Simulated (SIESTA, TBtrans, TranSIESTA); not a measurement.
## C chain with one bond drawn out by 1.4 Å: electron transport

Aim: the current through C chain with one bond drawn out by 1.4 Å as the bias grows, with the potential solved under bias. The current runs along the third cell vector; the first and last atoms are layers of the leads.

Main program and level: SIESTA 5.4.2, TranSIESTA 5.4.2 and TBtrans 5.4.2; PBEsol, numerical atomic orbitals (SZP), PseudoDojo norm-conserving files converted to PSML; Green functions with half-infinite leads, in the first sound run; inputs show where later runs differ.

Most raw output is cut from this account.

**1. Starting point**

The cell holds 16 atoms: 16 C. Its edges and angles: a = 9.000 Å, b = 9.000 Å, c = 21.880 Å, α = 90.0°, β = 90.0°, γ = 90.0°. Regions: left electrode layer, 6 atoms (6 C); scattering region, 4 atoms (4 C); right electrode layer, 6 atoms (6 C). Vacuum lies along a and b. The structure's axis is c.

Structure file:

```xyz
16
Lattice="9.0000 0.0000 0.0000 0.0000 9.0000 0.0000 0.0000 0.0000 21.8800" Properties=species:S:1:pos:R:3
C     4.5000    4.5000    0.6400
C     4.5000    4.5000    1.9200
C     4.5000    4.5000    3.2000
C     4.5000    4.5000    4.4800
C     4.5000    4.5000    5.7600
C     4.5000    4.5000    7.0400
C     4.5000    4.5000    8.3200
C     4.5000    4.5000    9.6000
C     4.5000    4.5000   12.2800
C     4.5000    4.5000   13.5600
C     4.5000    4.5000   14.8400
C     4.5000    4.5000   16.1200
C     4.5000    4.5000   17.4000
C     4.5000    4.5000   18.6800
C     4.5000    4.5000   19.9600
C     4.5000    4.5000   21.2400
```

**2. The electrode**

The half-infinite leads enter through self-energies, which come from the Hamiltonian of one bulk principal layer. This run also gives the lead's Fermi level, to which the junction is matched.

File ELEC.fdf:

```
SystemLabel ELEC
NumberOfAtoms 6
NumberOfSpecies 1
%block ChemicalSpeciesLabel
  1 6 C
%endblock ChemicalSpeciesLabel
LatticeConstant 1.0 Ang
%block LatticeVectors
  9.000000 0.000000 0.000000
  0.000000 9.000000 0.000000
  0.000000 0.000000 7.680000
%endblock LatticeVectors
AtomicCoordinatesFormat Ang
%block AtomicCoordinatesAndAtomicSpecies
  4.500000 4.500000 0.640000 1
  4.500000 4.500000 1.920000 1
  4.500000 4.500000 3.200000 1
  4.500000 4.500000 4.480000 1
  4.500000 4.500000 5.760000 1
  4.500000 4.500000 7.040000 1
%endblock AtomicCoordinatesAndAtomicSpecies
XC.Functional GGA
XC.Authors PBEsol
PAO.BasisSize SZP
PAO.EnergyShift 0.01 Ry
PAO.SplitNorm 0.15
Mesh.Cutoff 250 Ry
ElectronicTemperature 300 K
Spin non-polarized
MaxSCFIterations 200
SCF.MustConverge true
SCF.DM.Tolerance 0.0001
SCF.H.Tolerance 0.001 eV
SCF.Mixer.Method Pulay
SCF.Mixer.Weight 0.1
SCF.Mixer.History 10
WriteMullikenPop 1
%block kgrid.MonkhorstPack
  1 0 0 0.0
  0 1 0 0.0
  0 0 40 0.0
%endblock kgrid.MonkhorstPack
Diag.ParallelOverK true
TS.HS.Save true
```

Command:

```console
$ OMP_NUM_THREADS=1 mpirun -n 2 siesta ELEC.fdf > main.lead.out
```

It took 3.5 s on 2 MPI ranks of Arm Neoverse V1, shared host; peak memory 0.36 GiB.

Numbers from this step:

* free energy: -963.0602 eV
* Fermi energy: -7.177 eV
* orbitals: 54
* largest coupling past the next principal layer: 0 eV

SIESTA lists orbital radii in bohr. The longest on the lead's atoms, 5.41 bohr, is 2.86 Å, so two such orbitals overlap up to 5.73 Å; the nearest atoms of layers two apart are 8.96 Å apart. The projectors of the pseudopotentials let the Hamiltonian reach a little farther than the overlap.

The open system couples each principal layer to its neighbours alone. The stored Hamiltonian has no element past the next layer.

**3. Self-consistent junction, 0 V**

This step: PBEsol, numerical atomic orbitals (SZP), PseudoDojo norm-conserving files converted to PSML; open system by non-equilibrium Green functions (TranSIESTA 5.4.2).

Now the junction itself. A periodic cycle gives a start, then the density is found from Green functions with open boundaries, summed on a complex contour that starts below the deepest valence shell.

File DEV.fdf:

```
SystemLabel DEV
NumberOfAtoms 16
NumberOfSpecies 1
%block ChemicalSpeciesLabel
  1 6 C
%endblock ChemicalSpeciesLabel
LatticeConstant 1.0 Ang
%block LatticeVectors
  9.000000 0.000000 0.000000
  0.000000 9.000000 0.000000
  0.000000 0.000000 21.880000
%endblock LatticeVectors
AtomicCoordinatesFormat Ang
%block AtomicCoordinatesAndAtomicSpecies
  4.500000 4.500000 0.640000 1
  4.500000 4.500000 1.920000 1
  4.500000 4.500000 3.200000 1
  4.500000 4.500000 4.480000 1
  4.500000 4.500000 5.760000 1
  4.500000 4.500000 7.040000 1
  4.500000 4.500000 8.320000 1
  4.500000 4.500000 9.600000 1
  4.500000 4.500000 12.280000 1
  4.500000 4.500000 13.560000 1
  4.500000 4.500000 14.840000 1
  4.500000 4.500000 16.120000 1
  4.500000 4.500000 17.400000 1
  4.500000 4.500000 18.680000 1
  4.500000 4.500000 19.960000 1
  4.500000 4.500000 21.240000 1
%endblock AtomicCoordinatesAndAtomicSpecies
XC.Functional GGA
XC.Authors PBEsol
PAO.BasisSize SZP
PAO.EnergyShift 0.01 Ry
PAO.SplitNorm 0.15
Mesh.Cutoff 250 Ry
ElectronicTemperature 300 K
Spin non-polarized
MaxSCFIterations 200
SCF.MustConverge true
SCF.DM.Tolerance 0.002
SCF.H.Tolerance 0.03 eV
TS.SCF.DM.Tolerance 0.0001
TS.SCF.H.Tolerance 2.205e-04 Ry
SCF.Mixer.Method Pulay
SCF.Mixer.Weight 0.1
SCF.Mixer.History 10
WriteMullikenPop 1
%block kgrid.MonkhorstPack
  1 0 0 0.0
  0 1 0 0.0
  0 0 7 0.0
%endblock kgrid.MonkhorstPack
%block TS.Elecs
  Left
  Right
%endblock TS.Elecs
%block TS.Elec.Left
  HS ELEC.TSHS
  chemical-potential Left
  semi-inf-direction -A3
  electrode-position 1
  bulk true
  Eta 0.0001 eV
  Out-of-core true
  tbt.Out-of-core false
%endblock TS.Elec.Left
%block TS.Elec.Right
  HS ELEC.TSHS
  chemical-potential Right
  semi-inf-direction +A3
  electrode-position end -1
  bulk true
  Eta 0.0001 eV
  Out-of-core true
  tbt.Out-of-core false
%endblock TS.Elec.Right
%block TS.ChemPots
  Left
  Right
%endblock TS.ChemPots
%block TS.ChemPot.Left
  mu V/2
  contour.eq
    begin
      C-Left
      T-Left
    end
%endblock TS.ChemPot.Left
%block TS.Contour.C-Left
  part circle
  from -30.0 eV + V/2 to -10 kT + V/2
  points 25
  method g-legendre
%endblock TS.Contour.C-Left
%block TS.Contour.T-Left
  part tail
  from prev to inf
  points 10
  method g-fermi
%endblock TS.Contour.T-Left
%block TS.ChemPot.Right
  mu -V/2
  contour.eq
    begin
      C-Right
      T-Right
    end
%endblock TS.ChemPot.Right
%block TS.Contour.C-Right
  part circle
  from -30.0 eV - V/2 to -10 kT - V/2
  points 25
  method g-legendre
%endblock TS.Contour.C-Right
%block TS.Contour.T-Right
  part tail
  from prev to inf
  points 10
  method g-fermi
%endblock TS.Contour.T-Right
TS.Elecs.Neglect.Principal true
TS.Contours.Eq.Pole 2.5 eV
%block TS.Contours.nEq
  neq
%endblock TS.Contours.nEq
%block TS.Contour.nEq.neq
  part line
  from -|V|/2 - 5 kT to |V|/2 + 5 kT
  delta 0.02 eV
  method mid-rule
%endblock TS.Contour.nEq.neq
SaveElectrostaticPotential true
DM.UseSaveDM true
SolutionMethod transiesta
TS.Voltage 0 eV
TS.SCF.dQ.Converge false
TS.Contours.nEq.Eta 0.005 eV
```

Command:

```console
$ OMP_NUM_THREADS=1 mpirun -n 2 siesta DEV.fdf > main.scf0.out
```

Elapsed: 51 s, on 2 MPI ranks; peak memory 0.57 GiB.

Numbers from this step:

| Item | Value |
| --- | --- |
| orbitals | 144 |
| excess charge of the open region | -0.0228 e |

The open region is not held to a fixed charge; it ends 0.023 electron under neutrality, which is small.

**4. T(E) at 0 V**

This step: PBEsol, numerical atomic orbitals (SZP), PseudoDojo norm-conserving files converted to PSML; open system by non-equilibrium Green functions (TBtrans 5.4.2).

With the Hamiltonian fixed, the transmission follows on an energy grid along the real axis; no further self-consistency is needed.

File TBT.fdf:

```
TS.Voltage 0 eV
%block TBT.k
  1 0 0 0.0
  0 1 0 0.0
  0 0 1 0.0
%endblock TBT.k
%block TBT.Contour.line
  from -2.0125 eV to 2.0125 eV
  delta 0.025 eV
  method mid-rule
%endblock TBT.Contour.line
TBT.T.Bulk true
TBT.DOS.Gf true
TBT.T.Eig 3
TBT.Elecs.Eta 0.0001 eV
TBT.DOS.A true
TBT.Current.Orb true
%include DEV.fdf
```

Command:

```console
$ OMP_NUM_THREADS=1 mpirun -n 2 tbtrans TBT.fdf > main.tbt0.out
```

The job ended after 2.2 s (2 MPI ranks; peak memory 0.18 GiB).

Numbers from this step:

| Quantity | Value |
| --- | --- |
| transmission at the Fermi level | 0.02917 |
| open channels of the lead | 2.000 |
| conductance | 0.02917 G₀ |
| thermopower | -1.959 μV/K |

One spin. Transmission against energy, zero at the Fermi level:

| energy (eV) | transmission |
| --- | --- |
| -2.000 | 0.00984 |
| -1.800 | 0.0117 |
| -1.600 | 0.0137 |
| -1.400 | 0.0158 |
| -1.200 | 0.0179 |
| -1.000 | 0.0200 |
| -0.800 | 0.0220 |
| -0.600 | 0.0240 |
| -0.400 | 0.0258 |
| -0.200 | 0.0276 |
| 0.000 | 0.0292 |
| 0.200 | 0.0307 |
| 0.400 | 0.0321 |
| 0.600 | 0.0334 |
| 0.800 | 0.0346 |
| 1.000 | 0.0357 |
| 1.200 | 0.0369 |
| 1.400 | 0.0380 |
| 1.600 | 0.0390 |
| 1.800 | 0.0401 |
| 2.000 | 0.0413 |

Mulliken DOS an atom, one spin over height of the atomic layer and energy from the Fermi level.

Ten even steps from '0' (0.007 states/eV) to '9' (0.247 states/eV), each cell a mean:
```
0770
0770
0770
0770
0770
0770
1881
1881
1881
2882
3883
3993
4884
4884
5885
6886
7887
7887
8888
8778
9779
9779
```
Columns: height of the atomic layer (Å) from 8.32 to 13.6 (not evenly spaced); rows upwards: energy from the Fermi level (eV) from -2 to 2.

One spin. The open channels of the lead stays at 2.00 for energy from -2 to 2 eV.

The density of states, device has structure finer than the step of the table below, so its rows give means over 0.2 eV, whole bins alone (the curve runs from -2 to 2 eV). Peaks (eV: height): -0.03: 0.901.

One spin; device region. The density of states, device by energy, zero at the Fermi level; means over each step:

energy (eV), density of states, device (states/eV) and a bar from the least value:
```
     -1.8      0.839 ##############################
     -1.6      0.832 ##############################
     -1.4      0.817 #############################
     -1.2      0.797 ###########################
     -1.0      0.771 ##########################
     -0.8      0.741 ########################
     -0.6      0.707 #####################
     -0.4      0.673 ###################
     -0.2      0.637 #################
      0.0      0.641 #################
      0.2      0.568 ############
      0.4      0.535 ##########
      0.6      0.505 ########
      0.8      0.477 #######
      1.0      0.451 #####
      1.2      0.428 ###
      1.4      0.408 ##
      1.6      0.391 #
      1.8      0.376
```

The eigenchannel transmission, channel 1 = channel 2 by energy, zero at the Fermi level:

| energy (eV) | eigenchannel transmission, channel 1 = channel 2 |
| --- | --- |
| -2.000 | 0.00492 |
| -1.900 | 0.00538 |
| -1.800 | 0.00585 |
| -1.700 | 0.00634 |
| -1.600 | 0.00685 |
| -1.500 | 0.00736 |
| -1.400 | 0.00788 |
| -1.300 | 0.00841 |
| -1.200 | 0.00893 |
| -1.100 | 0.00946 |
| -1.000 | 0.00998 |
| -0.900 | 0.0105 |
| -0.800 | 0.0110 |
| -0.700 | 0.0115 |
| -0.600 | 0.0120 |
| -0.500 | 0.0124 |
| -0.400 | 0.0129 |
| -0.300 | 0.0133 |
| -0.200 | 0.0138 |
| -0.100 | 0.0142 |
| 0.000 | 0.0146 |
| 0.100 | 0.0150 |
| 0.200 | 0.0153 |
| 0.300 | 0.0157 |
| 0.400 | 0.0160 |
| 0.500 | 0.0164 |
| 0.600 | 0.0167 |
| 0.700 | 0.0170 |
| 0.800 | 0.0173 |
| 0.900 | 0.0176 |
| 1.000 | 0.0179 |
| 1.100 | 0.0182 |
| 1.200 | 0.0184 |
| 1.300 | 0.0187 |
| 1.400 | 0.0190 |
| 1.500 | 0.0192 |
| 1.600 | 0.0195 |
| 1.700 | 0.0198 |
| 1.800 | 0.0201 |
| 1.900 | 0.0203 |
| 2.000 | 0.0206 |

The conductance is 0.0292 G0. The largest eigenchannels at the Fermi level pass 0.015 and 0.015. The thermopower is negative, since T(E) rises through the Fermi level. By hand: With G0 = 2e²/h = 77.48 µS, G = 0.0292 × 77.48 µS = 2.26 µS, a resistance of 442 kΩ. Mott's formula S = −(π²k²T/3e) d ln T/dE has the factor 7.33 µV/K × eV at 300 K; T(−0.05 eV) = 0.02878 and T(+0.05 eV) = 0.02956 give a slope of 0.267 per eV and S ≈ -1.96 µV/K, against -1.96 from the full integral. The shot noise follows from the channels: F = ΣT(1 − T)/ΣT = 0.0287 / 0.0292 = 0.99.

**5. Self-consistent junction under bias, bias -0.3 V**

This step: PBEsol, numerical atomic orbitals (SZP), PseudoDojo norm-conserving files converted to PSML; open system by non-equilibrium Green functions (TranSIESTA 5.4.2).

The lower lead's level is set to -0.15 eV and the upper one's to +0.15 eV. The run starts from the density of the voltage before, since a large jump in bias often fails to converge.

DEV.fdf: that of step 3 with these lines changed.

```diff
@@ -39,3 +39,3 @@
 Spin non-polarized
-MaxSCFIterations 200
+MaxSCFIterations 120
 SCF.MustConverge true
@@ -44,6 +44,6 @@
 TS.SCF.DM.Tolerance 0.0001
-TS.SCF.H.Tolerance 2.205e-04 Ry
+TS.SCF.H.Tolerance 3.675e-04 Ry
 SCF.Mixer.Method Pulay
 SCF.Mixer.Weight 0.1
-SCF.Mixer.History 10
+SCF.Mixer.History 4
 WriteMullikenPop 1
@@ -136,3 +136,3 @@
 SolutionMethod transiesta
-TS.Voltage 0 eV
+TS.Voltage -0.3 eV
 TS.SCF.dQ.Converge false
```

Command:

```console
$ OMP_NUM_THREADS=1 mpirun -n 2 siesta DEV.fdf > main.scf-0.3.out
```

Wall time 18 s (2 MPI ranks); peak memory 0.57 GiB.

This step gave:

```yaml
excess_charge_of_the_open_region: -0.0269 e
```

Electrostatic, mean over the points within 1.5 Å of the atoms' projections. The potential energy less that at 0 V, bias -0.3 V by z:

| z (Å) | potential energy less that at 0 V, bias -0.3 V (eV) |
| --- | --- |
| 0.0 | -0.150 |
| 0.5 | -0.145 |
| 1.0 | -0.141 |
| 1.5 | -0.137 |
| 2.0 | -0.132 |
| 2.5 | -0.128 |
| 3.0 | -0.125 |
| 3.5 | -0.121 |
| 4.0 | -0.118 |
| 4.5 | -0.115 |
| 5.0 | -0.112 |
| 5.5 | -0.111 |
| 6.0 | -0.110 |
| 6.5 | -0.112 |
| 7.0 | -0.119 |
| 7.5 | -0.130 |
| 8.0 | -0.137 |
| 8.5 | -0.140 |
| 9.0 | -0.133 |
| 9.5 | -0.141 |
| 10.0 | -0.157 |
| 10.5 | -0.123 |
| 11.0 | -0.0952 |
| 11.5 | -0.0891 |
| 12.0 | -0.0202 |
| 12.5 | 0.114 |
| 13.0 | 0.113 |
| 13.5 | 0.0911 |
| 14.0 | 0.0982 |
| 14.5 | 0.0990 |
| 15.0 | 0.0970 |
| 15.5 | 0.0976 |
| 16.0 | 0.0992 |
| 16.5 | 0.102 |
| 17.0 | 0.105 |
| 17.5 | 0.109 |
| 18.0 | 0.114 |
| 18.5 | 0.119 |
| 19.0 | 0.124 |
| 19.5 | 0.128 |
| 20.0 | 0.133 |
| 20.5 | 0.138 |
| 21.0 | 0.143 |
| 21.5 | 0.148 |

The open region is not held to a fixed charge; it ends 0.027 electron under neutrality, which is small.

**6. Transmission and current under bias, bias -0.3 V**

This step: PBEsol, numerical atomic orbitals (SZP), PseudoDojo norm-conserving files converted to PSML; open system by non-equilibrium Green functions (TBtrans 5.4.2).

The transmission is formed anew from the Hamiltonian under bias, and the current is its integral weighted by the difference of the leads' Fermi functions.

TBT.fdf: that of step 4 with these lines changed.

```diff
@@ -1,2 +1,2 @@
-TS.Voltage 0 eV
+TS.Voltage -0.3 eV
 %block TBT.k
```

Command:

```console
$ OMP_NUM_THREADS=1 mpirun -n 2 tbtrans TBT.fdf > main.tbt-0.3.out
```

It took 2.2 s on 2 MPI ranks; peak memory 0.18 GiB.

This step gave:

| Property | Result |
| --- | --- |
| transmission at the Fermi level | 0.03031 |
| current | -7.04e-7 A, both spins |

One spin; bias -0.3 V. The transmission by energy, zero at the mean Fermi level:

| energy (eV) | transmission |
| --- | --- |
| -2.000 | 0.0106 |
| -1.900 | 0.0115 |
| -1.800 | 0.0125 |
| -1.700 | 0.0135 |
| -1.600 | 0.0146 |
| -1.500 | 0.0156 |
| -1.400 | 0.0167 |
| -1.300 | 0.0178 |
| -1.200 | 0.0189 |
| -1.100 | 0.0199 |
| -1.000 | 0.0210 |
| -0.900 | 0.0220 |
| -0.800 | 0.0231 |
| -0.700 | 0.0241 |
| -0.600 | 0.0250 |
| -0.500 | 0.0260 |
| -0.400 | 0.0269 |
| -0.300 | 0.0278 |
| -0.200 | 0.0287 |
| -0.100 | 0.0295 |
| 0.000 | 0.0303 |
| 0.100 | 0.0311 |
| 0.200 | 0.0318 |
| 0.300 | 0.0326 |
| 0.400 | 0.0332 |
| 0.500 | 0.0339 |
| 0.600 | 0.0346 |
| 0.700 | 0.0352 |
| 0.800 | 0.0358 |
| 0.900 | 0.0364 |
| 1.000 | 0.0370 |
| 1.100 | 0.0376 |
| 1.200 | 0.0381 |
| 1.300 | 0.0387 |
| 1.400 | 0.0393 |
| 1.500 | 0.0398 |
| 1.600 | 0.0404 |
| 1.700 | 0.0409 |
| 1.800 | 0.0415 |
| 1.900 | 0.0421 |
| 2.000 | 0.0426 |

The current is -0.704 μA for both spins, so I/V is 0.0303 G0. TBtrans prints one spin, half of that. By hand: Landauer's sum over the window from -0.15 to 0.15 eV: T at five even points is 0.0291, 0.0297, 0.0303, 0.0309, 0.0315, Simpson's rule gives a mean of 0.0303, and I ≈ 77.48 µS × 0.0303 × -0.3 V = -0.704 μA, with sharp Fermi edges.

**7. The open system under bias, bias -0.6 V**

This step: PBEsol, numerical atomic orbitals (SZP), PseudoDojo norm-conserving files converted to PSML; open system by non-equilibrium Green functions (TranSIESTA 5.4.2).

The bias moves on to -0.6 V from the last converged density.

DEV.fdf: that of step 5 with these lines changed.

```diff
@@ -136,3 +136,3 @@
 SolutionMethod transiesta
-TS.Voltage -0.3 eV
+TS.Voltage -0.6 eV
 TS.SCF.dQ.Converge false
```

Command:

```console
$ OMP_NUM_THREADS=1 mpirun -n 2 siesta DEV.fdf > main.scf-0.6.out
```

Elapsed: 25 s, on 2 MPI ranks; peak memory 0.53 GiB.

Electrostatic, mean over the points within 1.5 Å of the atoms' projections. Potential energy less that at 0 V, bias -0.6 V against z:

| z (Å) | potential energy less that at 0 V, bias -0.6 V (eV) |
| --- | --- |
| 0 | -0.300 |
| 1 | -0.283 |
| 2 | -0.266 |
| 3 | -0.252 |
| 4 | -0.239 |
| 5 | -0.231 |
| 6 | -0.229 |
| 7 | -0.255 |
| 8 | -0.285 |
| 9 | -0.269 |
| 10 | -0.337 |
| 11 | -0.216 |
| 12 | -0.0638 |
| 13 | 0.222 |
| 14 | 0.190 |
| 15 | 0.194 |
| 16 | 0.200 |
| 17 | 0.211 |
| 18 | 0.228 |
| 19 | 0.248 |
| 20 | 0.267 |
| 21 | 0.287 |

The open region is not held to a fixed charge; it ends 0.033 electron under neutrality, which can shift levels.

**8. Transmission and current under bias, bias -0.6 V**

This step: PBEsol, numerical atomic orbitals (SZP), PseudoDojo norm-conserving files converted to PSML; open system by non-equilibrium Green functions (TBtrans 5.4.2).

TBT.fdf: that of step 6 with these lines changed.

```diff
@@ -1,2 +1,2 @@
-TS.Voltage -0.3 eV
+TS.Voltage -0.6 eV
 %block TBT.k
```

Command:

```console
$ OMP_NUM_THREADS=1 mpirun -n 2 tbtrans TBT.fdf > main.tbt-0.6.out
```

Wall time 2.2 s (2 MPI ranks); peak memory 0.19 GiB.

One spin; bias -0.6 V. Transmission against energy, zero at the mean Fermi level:

energy (eV), transmission and a bar from the least value:
```
   -2.000     0.0115 
   -1.800     0.0135 ##
   -1.600     0.0157 ####
   -1.400     0.0178 ######
   -1.200     0.0200 ########
   -1.000     0.0222 ##########
   -0.800     0.0243 ############
   -0.600     0.0263 #############
   -0.400     0.0282 ###############
   -0.200     0.0300 #################
    0.000     0.0317 ##################
    0.200     0.0333 ####################
    0.400     0.0347 #####################
    0.600     0.0361 ######################
    0.800     0.0374 ########################
    1.000     0.0386 #########################
    1.200     0.0398 ##########################
    1.400     0.0410 ###########################
    1.600     0.0422 ############################
    1.800     0.0433 #############################
    2.000     0.0445 ##############################
```

The current is -1.47 μA for both spins, so I/V is 0.0317 G0. TBtrans prints one spin, half of that.

**9. Self-consistent junction under bias, bias -0.9 V**

This step: PBEsol, numerical atomic orbitals (SZP), PseudoDojo norm-conserving files converted to PSML; open system by non-equilibrium Green functions (TranSIESTA 5.4.2).

The bias moves on to -0.9 V from the last converged density.

DEV.fdf: that of step 7 with these lines changed.

```diff
@@ -136,3 +136,3 @@
 SolutionMethod transiesta
-TS.Voltage -0.6 eV
+TS.Voltage -0.9 eV
 TS.SCF.dQ.Converge false
```

Command:

```console
$ OMP_NUM_THREADS=1 mpirun -n 2 siesta DEV.fdf > main.scf-0.9.out
```

Wall time 27 s (2 MPI ranks); peak memory 0.54 GiB.

(Part 1 of 2 ends here.)

[Logs are printed without paths, hosts, clocks, repeated set-up lines and the standing remarks that a program may print on its own settings, such as how far it seeks lower states.]

[Hosts, paths, dates, database ids (printed as entryN), source tags and the programs' standing remarks are cut or masked in the printed files.]
